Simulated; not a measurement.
# Calculated records

### 3-layer 1T-ZnBr2 (AA) in a perpendicular field

The cell holds 9 atoms: 6 Br and 3 Zn. Cell: a = 3.744 Å, b = 3.744 Å, c = 33.439 Å, α = 90.0°, β = 90.0°, γ = 120.0°. Regions: layer 1: 1T-ZnBr2, 3 atoms (2 Br and 1 Zn); layer 2: 1T-ZnBr2, 3 atoms (2 Br and 1 Zn); layer 3: 1T-ZnBr2, 3 atoms (2 Br and 1 Zn). Vacuum lies along c.

```xyz
9
Lattice="3.7441 0.0000 0.0000 -1.8721 3.2425 0.0000 0.0000 0.0000 33.4386" Properties=species:S:1:pos:R:3
Br    1.8721    1.0808    9.0000
Zn    0.0000    0.0000   10.4922
Br    0.0000    2.1617   11.9793
Br    1.8721    1.0808   15.2329
Zn    0.0000    0.0000   16.7193
Br    0.0000    2.1617   18.2057
Br    1.8721    1.0808   21.4594
Zn    0.0000    0.0000   22.9464
Br    0.0000    2.1617   24.4386
```

```yaml
method: plane-wave DFT, PBE-D3(BJ), built-in PAW (set soft_1); PAW set soft_1 (and 1 further level or step)
program: unnamed code
settings_of_one_run: cutoff 420 eV, 18×18×1 k-mesh, smearing width 0.02585 eV, 3 layers, stack 3-layer 1T-ZnBr2 (AA), PAW set soft 1
cost: 6 runs, 3.6 min in all on 4 threads of Intel Xeon Platinum 8488C (Sapphire Rapids), shared host (the runs of this entry)
notes: The program’s warnings: xc potential rough in thin density. Semilocal functionals give gaps that are too small, and excitons are not included. Spin-orbit coupling is left out.
gap_without_field: 3.31 eV
ionisation_energy_upper_face: 6.96 eV
electron_affinity_upper_face: 3.65 eV
equivalent_conductor_thickness_atoms_held: 13.8 Å
```

The induced dipole equals that of a perfect conductor 13.75 Å thick, while the outer atoms lie 15.44 Å apart; an out-of-plane ε follows only once a thickness t is chosen, by 1 − 1/ε = 13.75 Å / t. The gap goes from 3.31 eV to 2.48 eV at 0.3 V/Å. In a field the lowest empty level of a wide-gap layer can be a state in the vacuum, whose place depends on the cell.

[Logs are printed without paths, hosts, clocks, repeated set-up lines and the standing remarks that a program may print on its own settings, such as how far it seeks lower states.]

[Hosts, paths, dates, database ids (printed as entryN), source tags and the programs' standing remarks are cut or masked in the printed files.]

[Maps of the electrostatic potential energy from the program leave out the sawtooth potential of an applied field or a dipole correction, so their vacuum need not be flat; planar profiles and work functions include it.]
